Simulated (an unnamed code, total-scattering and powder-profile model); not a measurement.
# Cell from a noisy scan: BiB2

Simulated profile: kinematic lines, pseudo-Voigt shape with a Gaussian part from the instrument and a Lorentzian part 0.9λ/(D cos θ) + 4ε tan θ from the sample; no absorption or asymmetry.

Set-up: Cu Kα1+Kα2 X-rays, λ = 1.5406 Å (Kα1); 10° to 90° in steps of 0.02°; instrument width H² = U tan²θ + V tan θ + W with U = 0.0136, V = -0.00474, W = 0.0066 deg²; strongest peak 100000 counts, Poisson noise, background 5 % of it at low angle. The phase is pure BiB2. A made-up structure: cell and coordinates come from a PBE relaxation of a made-up starting structure. Peaks picked from the smoothed scan:

```tsv
2θ (°)	height	FWHM (°)
18.614	82.7	0.194
32.413	62.4	0.226
37.642	100.0	0.263
50.562	27.9	0.291
57.801	10.7	0.377
61.272	12.6	0.336
68.018	13.0	0.427
71.069	16.5	0.395
80.309	5.0	0.467
86.411	3.3	0.469
89.522	3.1	0.409
```

Picked widths are read at half the prominence, so those of peaks with close neighbours or at the end of the range are artefacts. Each line has a Kα2 partner, which isn't picked apart here.

Q: What cell do the peaks give, and how far can it be trusted?

On hexagonal axes (1/d² = 4(h² + hk + k²)/(3a²) + l²/c²) the peaks free of neighbours at other d are 18.614° = 001, 32.413° = 100, 50.562° = 102, 61.272° = 111, 86.411° = 113, 89.522° = 104. Least squares on the picked positions gives a = 3.1876 Å, c = 4.7658 Å, r.m.s. 0.0062° in 2θ. The other picked peaks are weak, overlap or lie at the end of the range, and are left out of the fit. Where Kα1 and Kα2 aren't resolved the maximum lies above the Kα1 position, which biases the cell low.

The simulation used a = 3.1886 Å, c = 4.7665 Å in P6/mmm, with crystallites of 60 nm and microstrain 0.0002; 16 lines above 0.2 % of the strongest lie in the range and 11 maxima were picked. The fitted edges miss the true ones by up to 0.0010 Å.

In the true structure no condition holds for general hkl: the lattice is primitive. The space group sets no further condition on zones or rows. Absences alone leave P3, P-3, P312, P321, P3m1, P31m, P-31m, P-3m1, P6, P-6, P6/m, P622, P6mm, P-6m2, P-62m and P6/mmm; intensities must choose among them.

The run (unnamed code, cell relaxation, PBE, BiB2, 3 atoms, k-mesh 8×8×7, cutoff 420 eV) took 5.3 s on 4 threads of Arm Neoverse V2, shared host.

[Logs are printed without paths, hosts, clocks, repeated set-up lines and the standing remarks that a program may print on its own settings, such as how far it seeks lower states.]

[A formula made up here can match a known compound.]
